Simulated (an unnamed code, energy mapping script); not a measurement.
## LuNiO2 in a distorted infinite layer structure: J from the energies of magnetic orders (plane buckled by 5°)

How strongly do the moments of LuNiO2 in a distorted infinite layer structure couple under PBEsol+U (5.7 eV)? The plan is to run several orders and fit a Heisenberg model.

Calculated with the unnamed code; PBEsol with U = 5.7 eV on Ni d, ortho-atomic projectors; plane waves, U on orthogonalised atomic orbitals unless named otherwise, collinear spin, no spin–orbit coupling.

### Step 1. Set-up

Symmetry: P-4m2, No. 115, tetragonal system. The conventional cell has a = 3.826 Å, b = 3.826 Å, c = 2.991 Å, α = 90.00°, β = 90.00°, γ = 90.00°. Lu has 8 O at 2.33 to 2.53 Å nearest. Ni has 4 O at 1.92 Å nearest. Nearest to O lie 2 Ni at 1.92 Å and 4 Lu at 2.33 to 2.53 Å. infinite layer prototype, lattice guessed from radii. Farther neighbours and most contacts between anions are not listed.

This cell was built for the study (infinite layer prototype, lattice guessed from radii), not taken from an experiment; the compound need not form in this structure.

The parent cell was relaxed beforehand in the unnamed code under PBEsol with U = 5.4 eV on Ni d, ortho-atomic projectors, from parallel moments.

This cell differs from the relaxed one by: plane buckled by 5°. The bonds from the magnetic cation to the anions keep their length, so the cell shrinks in the plane.

A Hubbard U penalises fractional filling of the shell. It raises the cost of virtual hops to the neighbours, so couplings that rest on such hops usually weaken.

### Step 2. One set of occupation matrices for all orders

A corrected shell can settle in several orbital fillings. One parallel run, with an occupation width a fifth wider than the orders use, therefore is to supply the occupation matrices. All orders start from them.

File input.yaml:

```yaml
crystal:
  lattice:
    - [3.826422166, 0.0, 0.0]
    - [0.0, 3.826422166, 0.0]
    - [0.0, 0.0, 2.991306887]
  atoms:
    - { symbol: Lu, position: [0.5, 0.5, 0.5] }
    - { symbol: Ni, position: [0.0, 0.0, 0.0], spin: 2.0 }
    - { symbol: O, position: [0.5, 0.0, 0.055956907] }
    - { symbol: O, position: [0.0, 0.5, 0.944043093] }
magnetization:
  spin_polarized: true
kpoints:
  mp_grid: { grid: [10, 10, 12] }
hamiltonian:
  xc: pbesol
  hubbard:
    sites: [{ species: Ni, l: d, u_eff: 5.7 }]
    projectors: ortho-atomic
scf:
  occupations: { method: fermi_dirac, width: 0.06 }
output:
  eigenvalues: true
```

Command:

```bash
$ dft run input.yaml --threads 4 --pin off --max-ram 8192MiB --backend cpu --events-out ev --progress --plain --runs-dir out
```

Numbers of over 12 decimals in the logs are rounded to 6 here.

The program printed:

```text
Engine: dft, aarch64-unknown-linux-gnu
Pseudopotentials: kind: paw
Pseudopotential: Lu, paw, valence charge 25, recommended cutoff 420 eV (normal), Lu.paw
Pseudopotential: Ni, paw, valence charge 18, recommended cutoff 420 eV (normal), Ni.paw
Pseudopotential: O, paw, valence charge 6, recommended cutoff 420 eV (normal), O.paw
Functional definition: PBEsol
  exchange = pbesol_x
  correlation = pbesol_c
Crystal: 4 atoms, lattice volume = 43.797 Å³
Basis set: ecut = 420 eV, 857 PW (Γ)
Bands: 35, of which v1, the nominal top of the filled ones, is band 28 counted from 1 (27 counted from 0)
Symmetry: 8 space group operations
Space group: P-4m2 (ITA 115), of the structure as read, at distance tolerance 3.5e-5 Å
Magnetic group: BNS 115.283 (UNI 943), of the structure as read, at distance tolerance 3.5e-5 Å
k-points: 147 of 1200 (time reversal used)
Non-local potential: Lu, projectors of the file, l = 0: 3, l = 1: 2, l = 2: 2, l = 3: 3
Non-local potential: Ni, projectors of the file, l = 0: 3, l = 1: 2, l = 2: 3, l = 3: 1
Non-local potential: O, projectors of the file, l = 0: 2, l = 1: 2, l = 2: 1
PAW form: soft (Blöchl's): semilocal exchange-correlation on the pseudo side does not see the compensation charge
PAW frozen core: Lu, regenerated for the run's functional, and the local potential with it (the file was generated under x = pbe(κ = 0.804, μ = 0.219515), c = pbe(β = 0.066725))
PAW frozen core: Ni, regenerated for the run's functional, and the local potential with it (the file was generated under x = pbe(κ = 0.804, μ = 0.219515), c = pbe(β = 0.066725))
PAW frozen core: O, regenerated for the run's functional, and the local potential with it (the file was generated under x = pbe(κ = 0.804, μ = 0.219515), c = pbe(β = 0.066725))
PAW one-centre angular grid: Lu, 590 points (default); XC on 64 Gauss nodes
PAW one-centre angular grid: Ni, 590 points (default); XC on 64 Gauss nodes
PAW one-centre angular grid: O, 110 points (default); XC on 64 Gauss nodes
Initial density: superposition of atomic densities (chi_scale 0.1, normalization cell, long waves kept (reshape's long-wave potential 0.00 eV rms))
Starting moments: Σ|m| = 2 μB on 1 of 4 sites
Initial wavefunctions: pseudopotential atomic-orbital guess
Functional: x = pbesol(κ = 0.804, μ = 0.123457), c = pbesol(β = 0.046)
SCF iter   1: F=—  HF=-21540.528995 eV  |F-HF|=—  |Δ(HF+E_count)|=         —  Δρ=1.90e-1 (↑6.82e-2 ↓1.90e-1)  dr2=1.63e1  dr2_m=3.50e0  M=0.650 μB ∫|m|=0.764 μB  β_m=0.30  ethr=3.10e-3  ⟨swp⟩=5.7  Hψ=48128  notcnv=0
preconditioner: auto → Kerker (q_TF=auto, 2.834 Å⁻¹)  [metal: Δε(μ)=0.020 eV  Ē_g=14.965 eV  σ=0.060 eV  W_gap=0.08  n_scr=18 (ndim 8)  ℏωp=37.6 eV  f_vac=0.000  D(μ)=0.70/eV (n_scr^D=4)]
[...]
SCF iter   8: F=—  HF=-21539.518709 eV  |F-HF|=—  |Δ(HF+E_count)|=   3.59e-2  Δρ=2.64e-3 (↑1.93e-3 ↓2.64e-3)  dr2=1.55e-3  dr2_m=1.48e-3  M=0.923 μB ∫|m|=1.034 μB  β_m=0.65  ethr=9.44e-6  ⟨swp⟩=2.1  Hψ=19522  notcnv=0  defer=433
SCF iter   9: F=—  HF=-21539.567611 eV  |F-HF|=—  |Δ(HF+E_count)|=   4.89e-2  Δρ=3.45e-3 (↑3.45e-3 ↓1.70e-3)  dr2=5.01e-3  dr2_m=7.61e-4  M=0.919 μB ∫|m|=0.995 μB  β_m=0.54  ethr=2.82e-6  ⟨swp⟩=3.1  Hψ=25639  notcnv=0  defer=433
[...]
SCF 1 converged in 21 iterations: F = -21539.564514 eV  dr2 = 4.05e-8
[...]
Symmetry: 1 space group operations
k-points: 604 of 1200 (time reversal used)
[...]
spin=Collinear: Kerker preconditioning applied to the charge; magnetization (m = ρ↑ − ρ↓) channel mixes plain (no charge-response kernel on spin).
[...]
SCF 2 converged in 15 iterations: F = -21539.564514 eV  dr2 = 3.07e-8
an SCF from ferromagnetic starting moments (0.00, 2.00, 0.00, 0.00 Bohr magnetons, atom by atom) closed no lower than the state that the run had reached (+0.00 meV in free energy), which stands; the SCF set out from the atoms and, under a Hubbard term, can stand on another filling of the shells than the run's state, so that by this SCF it is not known whether that order lies lower
SCF converged after 21 iterations
Magnetization: 0.9204 μB (27.9602 up, 27.0398 down)
Absolute magnetization: 0.9797 μB (∫|ρ↑−ρ↓|, with the PAW one-centre terms)
Spin contamination: 0.0229 ħ² per cell (⟨S²⟩ above its minimum at these occupations)
Per-site moments (μB) at R_I (Å): [(-0.00108189, 0.960751), (0.850788, 0.792214), (0.021146, 0.792214), (0.021146, 0.792214)]
Free energy (F): -21539.564514 eV
Harris-Foulkes:  -21539.564514 eV  (|F-HF|=2.45e-8)
Internal energy: -21539.559668 eV  (E = F + TS)
E sigma→0 (E₀):  -21539.562091 eV
Entropy (-TS):   -0.004846 eV (-1.212 meV/atom)
Fermi energy:    17.311554 eV
--- Per-component energies (eV) ---
  E_band       = -156.830125
  E_kinetic    = 1054.818334
  E_local      = -10195.574033  (includes V_loc(G=0)·N_el)
  E_nonlocal   = 1329.877568
  E_hartree    = 4245.291635
  E_xc         = -447.269603
  E_vxc        = -554.760799  (∫ρ·V_xc dr)
  E_hubbard    = 1.390246  (on-site DFT+U / exact-exchange correction)
  E_vhub       = -22.251760  (the Hubbard potential's part of the band-sum identity)
  E_paw        = -9163.611154  (= ΣΔE_a)
  E_vpaw       = -259.515579  (= ΣTr[D̂ρ^β])
  E_aug_tail   = 0.005421  (compensation charges beyond the density's cutoff)
  E_ewald      = -8365.948114
  E_core_change = 1.460032  (= ΣΔE_core)
  E_smearing   = -0.004846  (= −TS)
  E_closure    = 0.000000  (closes the sum)
  Σ components = -21539.564514   (vs F -21539.564514, Δ=0.00e0)
--- Band table (eV; the first three rows and the last of 294) ---
  k-point 0 ↑: bands = [... 24 lower, 14.0493, 14.2038, 14.2331, 14.2331, 16.5968, 18.3086, 20.7190, 20.9002, ... 3 higher]
  k-point 1 ↑: bands = [... 24 lower, 13.9487, 14.1589, 14.2079, 14.2079, 16.8797, 18.5308, 20.9237, 21.0208, ... 3 higher]
  k-point 2 ↑: bands = [... 24 lower, 13.7576, 14.1433, 14.1433, 14.1945, 17.7158, 19.1221, 20.9902, 21.7576, ... 3 higher]
  k-point 146 ↓: bands = [... 24 lower, 15.5239, 15.5239, 16.3458, 16.4008, 20.3847, 20.3847, 22.1291, 22.2063, ... 3 higher]
Occupation matrices written to <dir>
```

It took 2.1 min on 4 threads of Arm Neoverse V2, shared host; peak memory 2 GiB.

The column dr2 measures how far the density is from self-consistency, as an energy; F and HF (Harris–Foulkes) agree once it is small.

Numbers from this step:

- final state: ferromagnetic
- electrons in the corrected shells: 8.783 e
- largest moment: 0.851 μB

### Step 3. Run 1 (parallel; cell A, 8 atoms)

Each cell gets its own parallel run on the same mesh, so that most of the mesh error cancels in the differences.

File input.yaml:

```yaml
crystal:
  lattice:
    - [3.826422166, 0.0, 0.0]
    - [0.0, 3.826422166, 2.991306887]
    - [0.0, -3.826422166, 2.991306887]
  atoms:
    - { symbol: Lu, position: [0.5, 0.5, 0.0] }
    - { symbol: Lu, position: [0.5, 0.0, 0.5] }
    - { symbol: Ni, position: [0.0, 0.0, 0.0], spin: 2.0 }
    - { symbol: Ni, position: [0.0, 0.5, 0.5], spin: 2.0 }
    - { symbol: O, position: [0.5, 0.027978453, 0.027978453] }
    - { symbol: O, position: [0.5, 0.527978453, 0.527978453] }
    - { symbol: O, position: [0.0, 0.722021547, 0.222021547] }
    - { symbol: O, position: [0.0, 0.222021547, 0.722021547] }
magnetization:
  spin_polarized: true
kpoints:
  mp_grid: { grid: [9, 8, 8] }
hamiltonian:
  xc: pbesol
  hubbard:
    sites:
      - { species: Ni, l: d, u_eff: 5.7 }
      - { site: 2, l: d, u_eff: 5.7, starting_ns: [{ spin: up, occupation_matrix: ni2_major }, { spin: down, occupation_matrix: ni2_minor }] }
      - { site: 3, l: d, u_eff: 5.7, starting_ns: [{ spin: up, occupation_matrix: ni2_major }, { spin: down, occupation_matrix: ni2_minor }] }
    projectors: ortho-atomic
    occupation_matrices:
      ni2_major:
        matrix:
          - [0.925, 0.0, 0.0, 0.0, 0.0]
          - [0.0, 0.979, 0.0, 0.0, 0.0]
          - [0.0, 0.0, 0.979, 0.0, 0.0]
          - [0.0, 0.0, 0.0, 0.949, 0.0]
          - [0.0, 0.0, 0.0, 0.0, 0.984]
      ni2_minor:
        matrix:
          - [0.886, 0.0, 0.0, 0.0, 0.0]
          - [0.0, 0.97, 0.0, 0.0, 0.0]
          - [0.0, 0.0, 0.97, 0.0, 0.0]
          - [0.0, 0.0, 0.0, 0.161, 0.0]
          - [0.0, 0.0, 0.0, 0.0, 0.98]
scf:
  occupations: { method: fermi_dirac, width: 0.05 }
output:
  eigenvalues: true
```

The program printed:

```text
[...]
Crystal: 8 atoms, lattice volume = 87.594 Å³
Basis set: ecut = 420 eV, 1713 PW (Γ)
Bands: 69, of which v1, the nominal top of the filled ones, is band 55 counted from 1 (54 counted from 0)
Symmetry: 8 space group operations
[...]
k-points: 105 of 576 (time reversal used)
[...]
Starting moments: Σ|m| = 4 μB on 2 of 8 sites
[...]
SCF iter   1: F=—  HF=-43084.024751 eV  |F-HF|=—  |Δ(HF+E_count)|=         —  Δρ=1.66e-1 (↑6.44e-2 ↓1.66e-1)  dr2=2.54e1  dr2_m=4.98e0  M=1.753 μB ∫|m|=1.801 μB  β_m=0.30  ethr=3.10e-3  ⟨swp⟩=5.6  Hψ=63406  notcnv=0  defer=33
[...]
SCF iter  16: F=-43079.127330 eV  HF=-43079.127330 eV  |F-HF|=6.33e-9  |Δ(HF+E_count)|=   2.14e-8  Δρ=2.99e-6 (↑1.54e-6 ↓2.99e-6)  dr2=1.14e-8  dr2_m=5.99e-10  M=1.829 μB ∫|m|=1.947 μB  ethr=8.11e-11  ⟨swp⟩=4.1  Hψ=44993  notcnv=0
SCF 1 converged in 16 iterations: F = -43079.127330 eV  dr2 = 1.14e-8
[...]
SCF converged after 16 iterations
Magnetization: 1.8292 μB (55.9146 up, 54.0854 down)
Absolute magnetization: 1.9446 μB (∫|ρ↑−ρ↓|, with the PAW one-centre terms)
[...]
Per-site moments (μB) at R_I (Å): [(0.000448144, 0.960751), (0.000448144, 0.960751), (0.845401, 0.792214), (0.845401, 0.792214), (0.019207, 0.792214), (0.019207, 0.792214), (0.019479, 0.792214), (0.019479, 0.792214)]
Free energy (F): -43079.127330 eV
[...]
Internal energy: -43079.119589 eV  (E = F + TS)
E sigma→0 (E₀):  -43079.123460 eV
Entropy (-TS):   -0.007741 eV (-0.968 meV/atom)
Fermi energy:    17.338587 eV
[...]
--- Specified on-site occupations, and those of the state reported ---
  electrons in the specified blocks: 17.5660 specified, 17.5659 found
  site 3 (l=d) ↑: largest change of an orbital's occupation 0.0027; electrons 4.8160 specified, 4.8134 found; spectral distance 0.0028
[...]
site 2 (l=d) ↓: largest change of an orbital's occupation 0.0017; electrons 3.9670 specified, 3.9696 found; spectral distance 0.0018
[...]
--- Band table (eV; the first three rows and the last of 210) ---
  k-point 0 ↑: bands = [... 51 lower, 14.2304, 14.4061, 14.6136, 14.6568, 16.1024, 16.5910, 18.3068, 20.3331, ... 10 higher]
  k-point 1 ↑: bands = [... 51 lower, 14.3962, 14.4276, 14.5770, 14.6147, 15.9891, 16.8034, 18.5390, 20.5055, ... 10 higher]
  k-point 2 ↑: bands = [... 51 lower, 14.3678, 14.4287, 14.5451, 14.6707, 15.7323, 17.4139, 19.1288, 20.7524, ... 10 higher]
  k-point 104 ↓: bands = [... 51 lower, 15.6325, 15.6636, 16.0993, 19.2032, 20.2719, 20.6445, 20.8717, 21.3781, ... 10 higher]
Occupation matrices written to <dir>
```

It took 76 s on 4 threads; peak memory 1.3 GiB; 5 min of CPU time.

Spin moment in the sphere by atom:

```csv
atom,spin moment in the sphere (μB)
Lu1,0.000
Lu2,0.000
Ni3,0.845
Ni4,0.845
O5,0.019
O6,0.019
O7,0.019
O8,0.019
```

The run ends ferromagnetic.

### Step 4. Order 2: compensated +−, cell A of 8 atoms

This order reverses 2 of the 2 neighbours at 2.99 Å, 2 of the 4 neighbours at 3.83 Å and 4 of the 8 neighbours at 4.86 Å, counted for an average magnetic atom.

Changes to input.yaml since step 3:

```diff
@@ -9,3 +9,3 @@
     - { symbol: Ni, position: [0.0, 0.0, 0.0], spin: 2.0 }
-    - { symbol: Ni, position: [0.0, 0.5, 0.5], spin: 2.0 }
+    - { symbol: Ni, position: [0.0, 0.5, 0.5], spin: -2.0 }
     - { symbol: O, position: [0.5, 0.027978453, 0.027978453] }
@@ -24,3 +24,3 @@
       - { site: 2, l: d, u_eff: 5.7, starting_ns: [{ spin: up, occupation_matrix: ni2_major }, { spin: down, occupation_matrix: ni2_minor }] }
-      - { site: 3, l: d, u_eff: 5.7, starting_ns: [{ spin: up, occupation_matrix: ni2_major }, { spin: down, occupation_matrix: ni2_minor }] }
+      - { site: 3, l: d, u_eff: 5.7, starting_ns: [{ spin: up, occupation_matrix: ni2_minor }, { spin: down, occupation_matrix: ni2_major }] }
     projectors: ortho-atomic
```

The program printed:

```text
[...]
Crystal: 8 atoms, lattice volume = 87.594 Å³
Basis set: ecut = 420 eV, 1713 PW (Γ)
Bands: 69, of which v1, the nominal top of the filled ones, is band 55 counted from 1 (54 counted from 0)
Symmetry: 4 space group operations
[...]
k-points: 105 of 576 (time reversal used)
[...]
Starting moments: Σ|m| = 4 μB on 2 of 8 sites
Starting magnetic order: antiferromagnet; a translation exchanges its spin sublattices: spin-degenerate at every k-point
[...]
SCF iter   1: F=—  HF=-43083.984818 eV  |F-HF|=—  |Δ(HF+E_count)|=         —  Δρ=1.27e-1 (↑1.27e-1 ↓1.27e-1)  dr2=2.60e1  dr2_m=5.00e0  M=0.000 μB ∫|m|=1.834 μB  β_m=0.30  ethr=3.10e-3  ⟨swp⟩=5.3  Hψ=31913  notcnv=0  defer=35
[...]
SCF iter  16: F=-43079.073357 eV  HF=-43079.073357 eV  |F-HF|=2.17e-8  |Δ(HF+E_count)|=   5.36e-8  Δρ=4.62e-6 (↑4.62e-6 ↓4.62e-6)  dr2=3.45e-8  dr2_m=4.05e-9  M=0.000 μB ∫|m|=2.029 μB  ethr=9.09e-11  ⟨swp⟩=13.4  Hψ=40985  notcnv=0
SCF 1 converged in 16 iterations: F = -43079.073357 eV  dr2 = 3.45e-8
[...]
SCF converged after 16 iterations
Magnetization: 0.0000 μB (55.0000 up, 55.0000 down)
Absolute magnetization: 2.0275 μB (∫|ρ↑−ρ↓|, with the PAW one-centre terms)
[...]
Per-site moments (μB) at R_I (Å): [(-2.2041787814982942e-16, 0.960751), (2.360524122902493e-16, 0.960751), (0.867493, 0.792214), (-0.867493, 0.792214), (0.035631, 0.792214), (-0.035631, 0.792214), (3.540438900845365e-17, 0.792214), (-1.9240565155118246e-17, 0.792214)]
Free energy (F): -43079.073357 eV
[...]
Internal energy: -43079.065292 eV  (E = F + TS)
E sigma→0 (E₀):  -43079.069324 eV
Entropy (-TS):   -0.008065 eV (-1.008 meV/atom)
Fermi energy:    17.014536 eV
[...]
--- Specified on-site occupations, and those of the state reported ---
  electrons in the specified blocks: 17.5660 specified, 17.5879 found
[...]
--- Band table (eV; the first three rows and the last of 210) ---
  k-point 0 ↑: bands = [... 51 lower, 14.6269, 14.7751, 15.1486, 15.9650, 16.6180, 18.4816, 20.2463, 20.4485, ... 10 higher]
  k-point 1 ↑: bands = [... 51 lower, 14.7042, 14.7624, 15.1198, 15.8918, 16.8222, 18.6914, 20.2167, 20.6924, ... 10 higher]
  k-point 2 ↑: bands = [... 51 lower, 14.7280, 14.7508, 15.0761, 15.7201, 17.4186, 19.2313, 20.2145, 20.8519, ... 10 higher]
  k-point 104 ↓: bands = [... 51 lower, 15.5345, 15.5533, 15.6635, 16.9389, 19.1410, 20.3695, 20.8152, 21.1725, ... 10 higher]
Occupation matrices written to <dir>
```

It took 37 s on 4 threads; peak memory 1.2 GiB; 2.4 min of CPU time.

Spin moment in the sphere by atom:

```csv
atom,spin moment in the sphere (μB)
Lu1,0.000
Lu2,0.000
Ni3,0.867
Ni4,-0.867
O5,0.036
O6,-0.036
O7,0.000
O8,0.000
```

The run ends antiferromagnetic, 27.07 meV a magnetic atom above the parallel order of its cell (energies taken at zero occupation width, not the printed F).

### Step 5. Run 3 (parallel; cell B, 8 atoms)

A new cell needs its own zero of energy.

This run holds the same structure in another cell (a 3.826 → 2.991 Å, b 4.857 → 5.411 Å, c 4.857 → 5.411 Å, α 104.0 → 90.0°).

File input.yaml:

```yaml
crystal:
  lattice:
    - [0.0, 0.0, -2.991306887]
    - [3.826422166, 3.826422166, 0.0]
    - [3.826422166, -3.826422166, 0.0]
  atoms:
    - { symbol: Lu, position: [0.5, 0.5, 0.0] }
    - { symbol: Lu, position: [0.5, 0.0, 0.5] }
    - { symbol: Ni, position: [0.0, 0.0, 0.0], spin: 2.0 }
    - { symbol: Ni, position: [0.0, 0.5, 0.5], spin: 2.0 }
    - { symbol: O, position: [0.944043093, 0.25, 0.25] }
    - { symbol: O, position: [0.944043093, 0.75, 0.75] }
    - { symbol: O, position: [0.055956907, 0.25, 0.75] }
    - { symbol: O, position: [0.055956907, 0.75, 0.25] }
magnetization:
  spin_polarized: true
kpoints:
  mp_grid: { grid: [12, 7, 7] }
hamiltonian:
  xc: pbesol
  hubbard:
    sites:
      - { species: Ni, l: d, u_eff: 5.7 }
      - { site: 2, l: d, u_eff: 5.7, starting_ns: [{ spin: up, occupation_matrix: ni2_major }, { spin: down, occupation_matrix: ni2_minor }] }
      - { site: 3, l: d, u_eff: 5.7, starting_ns: [{ spin: up, occupation_matrix: ni2_major }, { spin: down, occupation_matrix: ni2_minor }] }
    projectors: ortho-atomic
    occupation_matrices:
      ni2_major:
        matrix:
          - [0.925, 0.0, 0.0, 0.0, 0.0]
          - [0.0, 0.979, 0.0, 0.0, 0.0]
          - [0.0, 0.0, 0.979, 0.0, 0.0]
          - [0.0, 0.0, 0.0, 0.949, 0.0]
          - [0.0, 0.0, 0.0, 0.0, 0.984]
      ni2_minor:
        matrix:
          - [0.886, 0.0, 0.0, 0.0, 0.0]
          - [0.0, 0.97, 0.0, 0.0, 0.0]
          - [0.0, 0.0, 0.97, 0.0, 0.0]
          - [0.0, 0.0, 0.0, 0.161, 0.0]
          - [0.0, 0.0, 0.0, 0.0, 0.98]
scf:
  occupations: { method: fermi_dirac, width: 0.05 }
output:
  eigenvalues: true
```

The program printed:

```text
[...]
Crystal: 8 atoms, lattice volume = 87.594 Å³
Basis set: ecut = 420 eV, 1709 PW (Γ)
Bands: 69, of which v1, the nominal top of the filled ones, is band 55 counted from 1 (54 counted from 0)
Symmetry: 16 space group operations
[...]
k-points: 70 of 588 (time reversal used)
[...]
Starting moments: Σ|m| = 4 μB on 2 of 8 sites
[...]
k-point 1 ↑: bands = [... 51 lower, 14.3650, 14.6679, 15.0953, 15.1424, 16.7367, 17.8374, 18.5890, 19.0555, ... 10 higher]
  k-point 2 ↑: bands = [... 51 lower, 14.5844, 14.8941, 15.0680, 15.2822, 17.0806, 17.3428, 18.6166, 19.2717, ... 10 higher]
  k-point 69 ↓: bands = [... 51 lower, 15.2213, 16.1115, 16.1276, 19.6468, 20.2976, 20.6568, 20.6749, 20.8781, ... 10 higher]
Occupation matrices written to <dir>
[key lines of the parts left out:]
SCF converged after 16 iterations
Magnetization: 1.8368 μB (55.9184 up, 54.0816 down)
Free energy (F): -43079.128986 eV
Fermi energy:    17.324300 eV
```

Wall time 46 s (4 threads); peak memory 1 GiB.

The run ends ferromagnetic. For each magnetic atom its energy differs from the parallel run of the first cell by -1.21 meV, an error that one common reference would have brought in.

[end of part 1 of 2]

[Logs and program files are shortened in this print: banners, set-up blocks, solver, clock and traceback lines can be left out without a mark of their own.]

[Logs are printed without paths, hosts, clocks, repeated set-up lines and the standing remarks that a program may print on its own settings, such as how far it seeks lower states.]

[Hosts, paths, dates, database ids (printed as entryN), source tags and the programs' standing remarks are cut or masked in the printed files.]

[Where a cell is said to come from a database of computed structures, the database is the Materials Project.]
